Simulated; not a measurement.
# A defect in a wire: InAs wire along [110], 2 atoms a period, H-terminated, Mn in place of one edge or surface As, part 3 of 4

What does the defect do to the conductance?

DFT PBE, plane waves, PAW; relaxation of a wire's period (the session's first sound run).

So far. Step 2 (The relaxed wire): The cell's length comes to 4.531 Å with spin left out. Step 3 (The perfect wire): At the computed energy nearest the Fermi level there are 0 channels a spin; the gap is 3.32 eV.

## (4) Relaxing the junction (continued)

Level of this step: DFT PBE, plane waves, PAW; relaxation of a junction in a wire, ends held.

Site moment by element, in μB:

```tsv
element	atoms	mean	spread (r.m.s.)	least	largest
H	28	-0.01	0.02	-0.08	0.00
In	7	0.00	0.00	-0.01	0.00
As	6	0.00	0.00	0.00	0.00
Mn	1	2.18	0.00	2.18	2.18
```

The atoms farthest from the mean of their element:

```tsv
atom	x, y, z (Å)	site moment (μB)
H22	7.19, 3.53, 15.86	-0.08
H23	7.19, 6.18, 15.86	-0.08
H25	3.67, 6.42, 17.78	-0.02
H30	3.67, 3.28, 17.78	-0.02
H19	3.66, 6.43, 13.96	-0.02
H24	3.66, 3.28, 13.96	-0.02
H11	6.83, 5.99, 6.80	0.00
H10	6.83, 3.72, 6.80	0.00
```

The largest force component on a free atom ends at 0.044 eV/Å, under the limit of 0.06. Mn ends nearest to H at 1.58 Å, H at 1.58 Å, In at 2.80 Å and In at 2.81 Å; its sphere holds +2.18 μB.

## (5) Transmission

This step: DFT PBE, plane waves, PAW; transmission of a junction in a wire.

The cell is now read as a scatterer between two semi-infinite leads, named by two sites one period apart. The scattering states in its self-consistent potential are matched to the leads' states at each energy. One point across is taken, as for a wire in vacuum.

Input file input.yaml:

```yaml
crystal:
  lattice:
    - [10.27, 0.0, 0.0]
    - [0.0, 9.707, 0.0]
    - [0.0, 0.0, 31.7150433328]
  atoms:
    - { symbol: H, position: [0.347768556, 0.660772767, 0.0] }
    - { symbol: In, position: [0.420752092, 0.499985981, 0.0] }
    - { symbol: As, position: [0.566915626, 0.499985981, 0.071428571] }
    - { symbol: H, position: [0.664873718, 0.382970602, 0.071428571] }
    - { symbol: H, position: [0.664873718, 0.61700136, 0.071428571] }
    - { symbol: H, position: [0.347768556, 0.339199195, 0.0] }
    - { symbol: H, position: [0.347768556, 0.660772767, 0.142857143] }
    - { symbol: In, position: [0.420752092, 0.499985981, 0.142857143] }
    - { symbol: As, position: [0.566915626, 0.499985981, 0.214285714] }
    - { symbol: H, position: [0.664873718, 0.382970602, 0.214285714] }
    - { symbol: H, position: [0.664873718, 0.61700136, 0.214285714] }
    - { symbol: H, position: [0.347768556, 0.339199195, 0.142857143] }
    - { symbol: H, position: [0.3487882834, 0.6614327188, 0.2858024961] }
    - { symbol: In, position: [0.4206029663, 0.499985981, 0.2865908124] }
    - { symbol: As, position: [0.5587785735, 0.499985981, 0.360761157] }
    - { symbol: H, position: [0.657443138, 0.3833221196, 0.3608525099] }
    - { symbol: H, position: [0.657443138, 0.6166498424, 0.3608525099] }
    - { symbol: H, position: [0.3487882834, 0.3385392432, 0.2858024961] }
    - { symbol: H, position: [0.3563501769, 0.6619301301, 0.4400485668] }
    - { symbol: In, position: [0.4283460635, 0.499985981, 0.4362158378] }
    - { symbol: Mn, position: [0.6166338969, 0.499985981, 0.5002199749], spin: 2.18 }
    - { symbol: H, position: [0.6997477304, 0.3633506017, 0.5001255246], spin: -0.08 }
    - { symbol: H, position: [0.6997477304, 0.6366213603, 0.5001255246], spin: -0.08 }
    - { symbol: H, position: [0.3563501769, 0.3380418319, 0.4400485668] }
    - { symbol: H, position: [0.3568707916, 0.6618796451, 0.5607229885] }
    - { symbol: In, position: [0.4289306266, 0.499985981, 0.5644754041] }
    - { symbol: As, position: [0.5587827014, 0.499985981, 0.640009388] }
    - { symbol: H, position: [0.6574863766, 0.3833491713, 0.6397396402] }
    - { symbol: H, position: [0.6574863766, 0.6166227907, 0.6397396402] }
    - { symbol: H, position: [0.3568707916, 0.3380923169, 0.5607229885] }
    - { symbol: H, position: [0.347768556, 0.660772767, 0.714285714] }
    - { symbol: In, position: [0.420752092, 0.499985981, 0.714285714] }
    - { symbol: As, position: [0.566915626, 0.499985981, 0.785714286] }
    - { symbol: H, position: [0.664873718, 0.382970602, 0.785714286] }
    - { symbol: H, position: [0.664873718, 0.61700136, 0.785714286] }
    - { symbol: H, position: [0.347768556, 0.339199195, 0.714285714] }
    - { symbol: H, position: [0.347768556, 0.660772767, 0.857142857] }
    - { symbol: In, position: [0.420752092, 0.499985981, 0.857142857] }
    - { symbol: As, position: [0.566915626, 0.499985981, 0.928571429] }
    - { symbol: H, position: [0.664873718, 0.382970602, 0.928571429] }
    - { symbol: H, position: [0.664873718, 0.61700136, 0.928571429] }
    - { symbol: H, position: [0.347768556, 0.339199195, 0.857142857] }
magnetization:
  spin_polarized: true
kpoints:
  mp_grid: { grid: [1, 1, 3] }
scf:
  occupations: { method: fermi_dirac, width: 0.05 }
hamiltonian:
  xc: pbe
output:
  transmission:
    e_range: [-1.26, 1.26]
    de: 0.035
    kmesh: [1, 1]
    reduced_basis: true
    leads: [[37, 1]]
  dos: { projected: true, e_range: [-4, 3] }
  write_potential: true
  write_density: true
  volumetric_format: npy
  elf: true
basis:
  ecutwfc: "350 eV"
```

The run is started by

```sh
$ dft run input.yaml --threads 4 --pin off --max-ram 16384MiB --backend cpu --events-out ev --progress --plain --runs-dir out
```

Numbers of over 12 decimals in the logs are rounded to 6 here.

What it wrote:

```text
[...]
Crystal: 42 atoms, lattice volume = 3161.701 Å³
Basis set: ecut = 350 eV, 47059 PW (Γ)
Bands: 156, of which v1, the nominal top of the filled ones, is band 112 counted from 1 (111 counted from 0)
Symmetry: 2 space group operations
[...]
k-points: 2 of 3 (time reversal used)
[...]
Starting moments: Σ|m| = 2.34 μB on 3 of 42 sites
[...]
SCF iter   1: F=—  HF=-72661.569823 eV  |F-HF|=—  |Δ(HF+E_count)|=         —  Δρ=1.93e-2 (↑1.93e-2 ↓1.90e-2)  dr2=2.61e1  dr2_m=4.94e0  M=3.997 μB ∫|m|=4.504 μB  β_m=0.30  ethr=3.10e-3  ⟨swp⟩=6.0  Hψ=2509  notcnv=0  defer=81
[...]
SCF iter  16: F=-72652.892478 eV  HF=-72652.892478 eV  |F-HF|=2.06e-8  |Δ(HF+E_count)|=   1.02e-7  Δρ=1.09e-6 (↑1.04e-6 ↓1.09e-6)  dr2=4.76e-8  dr2_m=2.35e-8  M=2.029 μB ∫|m|=3.866 μB  ethr=4.46e-11  ⟨swp⟩=21.2  Hψ=4124  notcnv=0
SCF 1 converged in 16 iterations: F = -72652.892478 eV  dr2 = 4.76e-8
[...]
transmission: 74 of 444 steps passed
transmission: 111 of 444 steps passed
[...]
transmission: 444 of 444 steps passed
WARN: The output density's exchange-correlation potential varies sharply where the density is thin. Do not read a vacuum level from v_tot or v_xc, or from such a field of the output density. On a cell that repeats whose density bears no net charge and no dipole along the vacuum's axis use v_es (v_loc + v_h of the components); under efield.dipole_correction with no amplitude use v_es + v_field, which holds any externa [...]
Second SCF, for the conductance: iteration 1, dr2 1.875e-4 eV
Second SCF, for the conductance: iteration 2, dr2 6.010e-5 eV
Second SCF, for the conductance: iteration 3, dr2 1.968e-4 eV
Second SCF, for the conductance: iteration 4, dr2 9.434e-4 eV
Second SCF, for the conductance: iteration 5, dr2 2.259e-5 eV
Second SCF, for the conductance: iteration 6, dr2 4.787e-7 eV
Second SCF, for the conductance: iteration 7, dr2 1.099e-7 eV
Second SCF, for the conductance: iteration 8, dr2 1.098e-8 eV
transmission: 74 of 444 steps passed
transmission: 111 of 444 steps passed
[...]
transmission: 444 of 444 steps passed
SCF converged after 16 iterations
Magnetization: 2.0286 μB (113.0143 up, 110.9857 down)
Absolute magnetization: 3.8765 μB (∫|ρ↑−ρ↓|, with the PAW one-centre terms)
[...]
Per-site moments (μB) at R_I (Å): [(-6.734681802421175e-6, 0.714206), (-9.942396550262878e-6, 0.714206), (-2.0765694423807575e-5, 0.625899), (2.8756084059347745e-6, 0.625899), (2.875608405974971e-6, 0.625899), (-6.734681802419238e-6, 0.714206), (-1.8086619820602154e-5, 0.714206), (-3.386721001155937e-5, 0.714206), (-0.000128618, 0.625899), (2.193571370299959e-5, 0.625899), (2.1935713703003505e-5, 0.625899), (-1.80866 [...]
Free energy (F): -72652.892478 eV
[...]
Internal energy: -72652.884974 eV  (E = F + TS)
E sigma→0 (E₀):  -72652.888726 eV
Entropy (-TS):   -0.007504 eV (-0.179 meV/atom)
Fermi energy:    -2.883857 eV
[...]
--- Band table (eV) ---
  k-point 0 ↑: bands = [... 108 lower, -4.7077, -4.6755, -4.4514, -4.4332, -4.4301, -2.6723, -2.1907, -1.7667, ... 40 higher]
  k-point 1 ↑: bands = [... 108 lower, -4.7571, -4.6144, -4.5070, -4.4493, -4.3842, -2.6723, -2.1901, -1.7829, ... 40 higher]
  k-point 0 ↓: bands = [... 108 lower, -4.4398, -3.6678, -3.0944, -1.8570, -1.7920, -1.6962, -1.5370, -1.4027, ... 40 higher]
  k-point 1 ↓: bands = [... 108 lower, -4.4503, -3.6664, -3.0960, -1.8532, -1.7920, -1.6962, -1.5369, -1.4305, ... 40 higher]
--- Transmission ---
  basis      : 731 plane waves across, 37 finite elements along
  points     : 1, standing for a mesh of 1 x 1
[...]
crystal 0  : As1H4In1, at the sites [37, 1], period 4.5307 Å, over 18.12 Å; its Hamiltonian steps by up to 10.0 meV
[...]
channels       : 0.000000e0 up, 0.000000e0 down
[...]
slowest decay  : 0.2102 /Å at (0.0000, 0.0000)
  junction   : crystal 0 to crystal 0, 1.50 to 28.68 Å
    transmission   : 0.000000e0 up, 0.000000e0 down
[...]
```

It took 6.6 min on 4 threads of Arm Neoverse V2, shared host; peak memory 5.9 GiB; 21 min of CPU time.

Numbers from this step:

```
energy at zero smearing                                         : -72652.8887 eV
total moment                                                    : 2.029 μB
absolute moment                                                 : 3.876 μB
transmission at the energy nearest the Fermi level, spin up     : 0
transmission at the energy nearest the Fermi level, spin down   : 0
channels at the energy nearest the Fermi level, spin up         : 0
channels at the energy nearest the Fermi level, spin down       : 0
step of the lead's Hamiltonian                                  : 10 meV
slowest decay in the lead at the energy nearest the Fermi level : 0.2102 Å⁻¹
```

The transmission by energy, zero at the Fermi level:

```tsv
energy (eV)	spin up	spin down
-1.26	0	0
-1.19	0	0
-1.08	0	0
-1.01	0	0
-0.91	0	0
-0.84	0	0
-0.73	0	0
-0.67	0	0
-0.56	0	0
-0.49	0	0
-0.39	0	0
-0.32	0	0
-0.21	0	0
-0.14	0	0
-0.04	0	0
0.00	0	0
0.04	0	0
0.14	0	0
0.21	0	0
0.32	0	0
0.39	0	0
0.49	0	0
0.56	0	0
0.67	0	0
0.73	0	0
0.84	0	0
0.91	0	0
1.01	0	0
1.08	0	0
1.19	0	0
1.26	0	0
```

Table of open channels of the lead by energy, zero at the Fermi level:

```tsv
energy (eV)	spin up	spin down
-1.26	0	0
-1.19	0	0
-1.12	0	0
-1.05	0	0
-0.98	0	0
-0.91	0	0
-0.84	0	0
-0.77	0	0
-0.70	0	0
-0.63	0	0
-0.59	0	0
-0.53	0	0
-0.46	0	0
-0.39	0	0
-0.32	0	0
-0.24	0	0
-0.17	0	0
-0.10	0	0
-0.04	0	0
0.00	0	0
0.04	0	0
0.10	0	0
0.17	0	0
0.24	0	0
0.32	0	0
0.39	0	0
0.46	0	0
0.53	0	0
0.59	0	0
0.63	0	0
0.70	0	0
0.77	0	0
0.84	0	0
0.91	0	0
0.98	0	0
1.05	0	0
1.12	0	0
1.19	0	0
1.26	0	0
```

Projected DOS an atom over height of the atomic layer and energy from the Fermi level. Layers: In As In As In As In Mn In As In As In As (hydrogen named only where alone); broadened by a Gaussian of 0.15 eV, since few k-points sample the long cell.

Ten even steps from '_' (0.00 states/eV) to '@' (2.20 states/eV), each cell a mean:
```
____________..++..__________
____________..@@..__________
____________..++..__________
____________......__________
______________::____________
______________::____________
______________::____________
______________..____________
______________..____________
______________..____________
____________________________
______________::____________
..::..::......++........__::
::::::::::::..==..::::::::::
..............++............
==__==__==__::::--__==__==__
**..**__**__++..++__**__**..
............::..::..........
__..__..__..__--__..__..__..
__..______..__--__..______..
__..__..__..__==__..__..__..
__::__::__..__--__..__::__::
```
Columns: height of the atomic layer (Å) from 0 to 29.4 (not evenly spaced); rows upwards: energy from the Fermi level (eV) from -3.98 to 1.47.

Site moment by element, in μB:

```tsv
element	atoms	mean	spread (r.m.s.)	least	largest
H	28	-0.01	0.02	-0.08	0.00
In	7	0.00	0.00	-0.01	0.00
As	6	0.00	0.00	0.00	0.00
Mn	1	2.06	0.00	2.06	2.06
```

The atoms farthest from the mean of their element:

```tsv
atom	x, y, z (Å)	site moment (μB)
H22	7.19, 3.53, 15.86	-0.08
H23	7.19, 6.18, 15.86	-0.08
H30	3.67, 3.28, 17.78	-0.02
H25	3.67, 6.42, 17.78	-0.02
H24	3.66, 3.28, 13.96	-0.02
H19	3.66, 6.43, 13.96	-0.02
H11	6.83, 5.99, 6.80	0.00
H10	6.83, 3.72, 6.80	0.00
```

Spin density in the ca plane at fractional y = 0.500, with atoms of In and As and Mn within 0.2 Å of it.

Ten even steps from '0' (-0.1 e/Å³) to '9' (3.6 e/Å³), each cell a mean:
```
00000000000000000000000000000000000000000000
00000000000000000000000000000000000000000000
00000000000000000000000000000000000000000000
00000000000000000000000000000000000000000000
00000000000000000000000000000000000000000000
00000000000000000000000000000000000000000000
00000000000000000000000000000000000000000000
00000000000000000000012100000000000000000000
00000000000000000000149510000000000000000000
00000000000000000000149510000000000000000000
00000000000000000000012100000000000000000000
00000000000000000000000000000000000000000000
00000000000000000000000000000000000000000000
00000000000000000000000000000000000000000000
00000000000000000000000000000000000000000000
00000000000000000000000000000000000000000000
00000000000000000000000000000000000000000000
00000000000000000000000000000000000000000000
00000000000000000000000000000000000000000000
00000000000000000000000000000000000000000000
00000000000000000000000000000000000000000000
00000000000000000000000000000000000000000000
00000000000000000000000000000000000000000000
00000000000000000000000000000000000000000000
```
Columns run along c (16.0 Å, from fractional 0.25 to 0.75 of the cell), rows up along a (10.3 Å). Atoms in or near the plane, at fractional coordinates: In at (0.29, 0.42), As at (0.36, 0.56), In at (0.44, 0.43), Mn at (0.50, 0.62), In at (0.56, 0.43), As at (0.64, 0.56), In at (0.71, 0.42).

ELF in the ca plane at fractional y = 0.500, with atoms of In and As and Mn within 0.2 Å of it. It is the smooth field of the valence electrons, not physical close to the nuclei.

Ten even steps from '0' (0.00) to '9' (0.83), each cell a mean:
```
00000000000000000000000000000000000000000000
00000000000000000000000000000000000000000000
00000000000000000000000000000000000000000000
00000000000000000000000000000000000000000000
00000000000000000000000000000000000000000000
00000000111110000000011100000000001110000000
10000001111111000001122221000000122322100000
32100011245421100012344432100012344544310001
54311221489831221234555555421124555555542013
77633453489844543367642367742247863237873126
89632356555557532369842379842237973248973225
98322335632465322238975699522224997679832222
94220023442443200225999996221122489898422112
52210013322233100122578763210012246764220002
22320123210123210232233322320013211211231002
12233332200022333322100001233233210001233233
01222222100012222221000001233332200000223333
01122211000001122211000000122222100000122222
00011100000000011100000000011110000000011111
00000000000000000000000000000000000000000000
00000000000000000000000000000000000000000000
00000000000000000000000000000000000000000000
00000000000000000000000000000000000000000000
00000000000000000000000000000000000000000000
```
Columns run along c (16.0 Å, from fractional 0.39 to 0.89 of the cell), rows up along a (10.3 Å). Atoms in or near the plane, at fractional coordinates: In at (0.44, 0.43), Mn at (0.50, 0.62), In at (0.56, 0.43), As at (0.64, 0.56), In at (0.71, 0.42), As at (0.79, 0.57), In at (0.86, 0.42).

Electrostatic potential energy in the ca plane at fractional y = 0.500, with atoms of In and As and Mn within 0.2 Å of it. With pseudopotentials it is smooth inside the atoms' cores, unlike the true potential.

Ten even steps from '0' (-41 eV) to '9' (2 eV), each cell a mean:
```
99999999999999999999999999999999999999999999
99999999999999999999999999999999999999999999
99999999999999999999999999999999999999999999
99999999999999999999999999999999999999999999
99999999999999999999999999999999999999999999
99999999999999999999999999999999999999999999
99999999999999999999999999999999999999999987
99998878899999999877899999999988889999999741
99986555689999998555579999999755568999998600
99975898579999986699668999998568857999998610
88875999578888885699758988898579966888888851
46786565688645787566578754678657757874357887
01588767885100278766787300048876678730003789
00378999873000058999986100027899998610002789
00479999984000168999986200037999998730004799
24789999987423589999998632478999999874357899
78899999999878899999999887889999999988889999
99999999999999999999999999999999999999999999
99999999999999999999999999999999999999999999
99999999999999999999999999999999999999999999
99999999999999999999999999999999999999999999
99999999999999999999999999999999999999999999
99999999999999999999999999999999999999999999
99999999999999999999999999999999999999999999
```
Columns run along c (16.0 Å, from fractional 0.00 to 0.50 of the cell; values clipped at the 3rd and 97th percentile), rows up along a (10.3 Å). Atoms in or near the plane, at fractional coordinates: In at (0.00, 0.42), As at (0.07, 0.57), In at (0.14, 0.42), As at (0.21, 0.57), In at (0.29, 0.42), As at (0.36, 0.56), In at (0.44, 0.43), Mn at (0.50, 0.62).

The transmission at the computed energy nearest the Fermi level is 0 and 0 for spin up and down, with 0 spin-up and 0 spin-down channels open in the lead. The lead's Hamiltonian steps by 10.0 meV, which the program lets pass, though it counts in the error estimate.

(Part 3 of 4 ends here.)

[Logs are printed without paths, hosts, clocks, repeated set-up lines and the standing remarks that a program may print on its own settings, such as how far it seeks lower states.]

[Hosts, paths, dates, database ids (printed as entryN), source tags and the programs' standing remarks are cut or masked in the printed files.]
